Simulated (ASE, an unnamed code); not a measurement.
# Antifluorite-type Na2S, size series (528 atoms): support functions against a reference, part 3 of 3

Wanted: errors and times of a linear-scaling basis for antifluorite-type Na2S, size series (528 atoms). A setting counts as converged where the r.m.s. difference of forces stays under 1 % of the r.m.s. force.

unnamed code; Kohn-Sham DFT, PBE, PAW (set soft_2), plane waves.

The cell: 176 S and 352 Na. Only the Γ point is sampled, in a cell whose shortest periodic width is 13 Å.

So far. Step 11 (Support functions medium, density matrix cut at 20 Å): Forces differ from the reference by 0.38 meV/Å r.m.s., 0.35 % of their size, within a tolerance of 1 %; the energy by -0.73 meV/atom.

## (13) What the reference run shows (continued)

Length of the force by element:

| element | coordination | atoms | mean length of the force (eV/Å) | spread | least | most |
| --- | --- | --- | --- | --- | --- | --- |
| Na | all | 352 | 0.137 | 0.0591 | 0.0215 | 0.364 |
| S | all | 176 | 0.221 | 0.0947 | 0.0461 | 0.494 |

Löwdin charges by element (they lack the spilled electrons, 0.030 e an atom on average):

| element | coordination | atoms | mean charge (e) | spread | least | most |
| --- | --- | --- | --- | --- | --- | --- |
| Na | all | 352 | 0.635 | 8.0e-4 | 0.633 | 0.637 |
| S | all | 176 | -1.18 | 0.0022 | -1.19 | -1.18 |

Density of states as counts of states in windows of 1 eV (from the Fermi level), total and some projections:

| from (eV) | to (eV) | total | S p | Na s | S s |
| --- | --- | --- | --- | --- | --- |
| -10 | -9 | 219.5 | 0.0 | 18.1 | 200.3 |
| -9 | -2 | 0.0 | 0.0 | 0.0 | 0.0 |
| -2 | -1 | 355.7 | 275.9 | 72.0 | 4.3 |
| -1 | 0 | 686.6 | 652.5 | 20.1 | 1.2 |
| 0 | 1 | 13.4 | 13.1 | 0.0 | 0.0 |
| 1 | 2 | 0.0 | 0.0 | 0.0 | 0.0 |
| 2 | 3 | 10.1 | 0.5 | 6.8 | 2.7 |
| 3 | 4 | 48.6 | 4.8 | 14.3 | 3.7 |
| 4 | 5 | 202.5 | 21.5 | 88.8 | 15.0 |

With fixed occupations the program's Fermi level is the highest filled level; weight inside the gap is the broadening of levels at its edges.

Between -26 and -10 eV lie 2243 more states.

The stored curve holds about 3518 of the 4224 electrons; the rest, give or take the few that broadening carries across the Fermi level, lie in deeper levels below its range.

Not all projections were asked for or kept, so they needn't add up to the total.

The levels nearest the highest filled one (over half full), pooled over k-points and spins:

| level less the highest filled one (eV) | occupation |
| --- | --- |
| -0.0582 | 2 |
| -0.053 | 2 |
| -0.0457 | 2 |
| -0.0348 | 2 |
| -0.0124 | 2 |
| 0 | 2 |
| 2.35 | 0 |
| 2.47 | 0 |
| 2.51 | 0 |
| 2.75 | 0 |
| 2.75 | 0 |
| 3.10 | 0 |

Mean Löwdin charges: Na +0.64, S -1.18 e (they miss 0.37 % of the electrons, so they add up to more than the cell's charge). The largest share in the top eV of filled states is S p (97 % of the projected weight), and in the lowest eV of empty states Na s (66 % of the projected weight).

## (14) Structure statistics

Bonds and neighbours are counted at the geometry of the runs.

Density 1.85 g/cm³, 23.31 Å³ an atom.

Pair distribution functions g(r), in bins of 0.2 Å:

| r (Å) | total | Na-Na | Na-S | S-S |
| --- | --- | --- | --- | --- |
| 2.70 | 1.44 | 0.00 | 3.24 | 0.00 |
| 2.90 | 4.73 | 0.00 | 10.62 | 0.00 |
| 3.10 | 0.19 | 0.42 | 0.01 | 0.00 |
| 3.30 | 3.28 | 7.38 | 0.00 | 0.00 |
| 3.50 | 0.00 | 0.01 | 0.00 | 0.00 |
| 3.70 | 0.00 | 0.00 | 0.00 | 0.00 |
| 3.90 | 0.00 | 0.00 | 0.00 | 0.00 |
| 4.10 | 0.00 | 0.00 | 0.00 | 0.00 |
| 4.30 | 0.00 | 0.00 | 0.00 | 0.00 |
| 4.50 | 1.45 | 2.18 | 0.00 | 4.32 |
| 4.70 | 3.76 | 5.62 | 0.00 | 11.31 |
| 4.90 | 0.00 | 0.00 | 0.00 | 0.00 |
| 5.10 | 0.00 | 0.00 | 0.00 | 0.00 |
| 5.30 | 1.50 | 0.00 | 3.38 | 0.00 |
| 5.50 | 3.65 | 0.23 | 7.99 | 0.00 |
| 5.70 | 1.44 | 3.23 | 0.00 | 0.00 |
| 5.90 | 0.00 | 0.00 | 0.00 | 0.00 |
| 6.10 | 0.00 | 0.00 | 0.00 | 0.00 |
| 6.30 | 0.00 | 0.00 | 0.00 | 0.00 |
| 6.50 | 1.19 | 1.79 | 0.00 | 3.60 |
| 6.70 | 0.10 | 0.16 | 0.00 | 0.30 |
| 6.90 | 0.00 | 0.00 | 0.00 | 0.00 |
| 7.10 | 2.81 | 0.03 | 6.30 | 0.00 |
| 7.30 | 2.83 | 6.09 | 0.27 | 0.00 |
| 7.50 | 0.05 | 0.11 | 0.00 | 0.00 |
| 7.70 | 0.00 | 0.00 | 0.00 | 0.00 |
| 7.90 | 1.42 | 2.13 | 0.00 | 4.27 |

Bonds by pair of elements; cutoffs follow the first minimum of g(r), held within bounds set by covalent radii, and pairs that aren't listed don't count as bonded:

| pair A-B | cutoff (Å) | bonds | mean length (Å) | spread (Å) | shortest (Å) | B about A | A about B |
| --- | --- | --- | --- | --- | --- | --- | --- |
| Na-S | 3.33 | 1408 | 2.83 | 0.042 | 2.70 | 4 | 8 |

How many atoms have how many bonded neighbours:

| element | mean | 4 | 8 |
| --- | --- | --- | --- |
| Na | 4 | 352 | 0 |
| S | 8 | 0 | 176 |

First main peaks of g(r), for some of the pairs, lie near 3.27 Å (Na-Na), 2.83 Å (Na-S) and 4.62 Å (S-S). Counting bonds as in the table, all Na atoms have 4 and all S atoms have 8 bonded neighbours.

A closer look about S307, which bears the longest force: 9 atoms, nearest first, numbered in the order of the input, with positions taken from that point.

| atom | x | y | z | distance (Å) | bonds | Löwdin charge (e) | Fx | Fy | Fz (eV/Å) |
| --- | --- | --- | --- | --- | --- | --- | --- | --- | --- |
| S307 | 0.00 | 0.00 | 0.00 | 0.00 | 8 | -1.18 | -0.047 | -0.405 | 0.278 |
| Na302 | -1.66 | 1.58 | -1.49 | 2.74 | 4 | 0.64 | -0.036 | -0.076 | -0.266 |
| Na306 | 1.62 | 1.57 | -1.58 | 2.75 | 4 | 0.64 | 0.056 | -0.026 | -0.045 |
| Na308 | 1.60 | 1.51 | 1.70 | 2.78 | 4 | 0.63 | 0.031 | 0.041 | 0.072 |
| Na312 | -1.65 | 1.49 | 1.69 | 2.79 | 4 | 0.63 | -0.011 | 0.108 | 0.076 |
| Na443 | 1.60 | -1.73 | -1.55 | 2.83 | 4 | 0.64 | 0.082 | 0.102 | 0.015 |
| Na441 | -1.65 | -1.77 | -1.56 | 2.87 | 4 | 0.64 | -0.077 | 0.194 | -0.011 |
| Na437 | -1.64 | -1.74 | 1.77 | 2.98 | 4 | 0.63 | -0.046 | 0.085 | -0.202 |
| Na435 | 1.67 | -1.75 | 1.79 | 3.01 | 4 | 0.63 | -0.129 | 0.060 | -0.161 |

The column of bonds counts only the pairs Na-S within 3.33 Å; other neighbours, such as metal atoms beside each other in a compound, aren't counted, and periodic images can show an atom twice.

## (15) Results

| Quantity | Value |
| --- | --- |
| free energy per atom | -1292.7092 eV/atom |
| density | 1.853 g/cm³ |
| pressure | 0.4333 GPa |
| r.m.s. force component | 0.1067 eV/Å |
| gap (highest filled to lowest empty level) | 2.352 eV |
| wall time of the 8 DFT runs | 73 s |

Against plane waves at 420 eV, the forces differ by 0.38 meV/Å (0.36 %) with support functions medium, and by 0.063 meV/Å in the closest run (support functions high). Differences between support functions and plane waves include what basis error the plane-wave run still has. As the density matrix cut goes from 12 to 20 Å, the force difference goes from 0.38 to 0.38 meV/Å, and the time from 7.7 s to 7.8 s.

The highest filled and lowest empty levels differ by 2.35 eV at Γ alone; the mesh holds the band edges only if they fold onto it, so the gap at this level can be narrower or closed, while semilocal functionals tend to narrow gaps against experiment. Counting bonds as in the table, all Na atoms have 4 and all S atoms have 8 bonded neighbours.

Caveats: The geometry was built by rule, was displaced at random and isn't relaxed at this level: its force components are 0.11 eV/Å r.m.s.

Measured cost of this study's runs, whether or not they are used above (unnamed code, Na2S, 528 atoms), on shared hosts:

| run | level | k-mesh | cutoff | hardware | runs | wall time |
| --- | --- | --- | --- | --- | --- | --- |
| SCF and DOS | PBE | 1×1×1 | 420 eV | 1 × NVIDIA GB200 with 32 threads of Arm Neoverse V2 | 1 | 15 s |
| SCF | PBE, low-accuracy support functions | 1×1×1 | 420 eV | 1 × NVIDIA GB200 with 32 threads of Arm Neoverse V2 | 1 | 7.8 s |
| SCF | PBE, medium-accuracy support functions | 1×1×1 | 420 eV | 1 × NVIDIA GB200 with 32 threads of Arm Neoverse V2 | 4 | 7.7 to 7.8 s each |
| SCF | PBE, high-accuracy support functions | 1×1×1 | 420 eV | 1 × NVIDIA GB200 with 32 threads of Arm Neoverse V2 | 1 | 16 s |
| SCF (ended with an error) | PBE, medium-accuracy support functions | – | – | 32 threads of Arm Neoverse V2 | 1 | 0.03 s |
| SCF (ended with an error) | PBE, medium-accuracy support functions | 1×1×1 | 420 eV | 1 × NVIDIA GB200 with 32 threads of Arm Neoverse V2 | 2 | 1.8 to 2.8 s each |

[Hosts, paths, dates, database ids (printed as entryN), source tags and the programs' standing remarks are cut or masked in the printed files.]
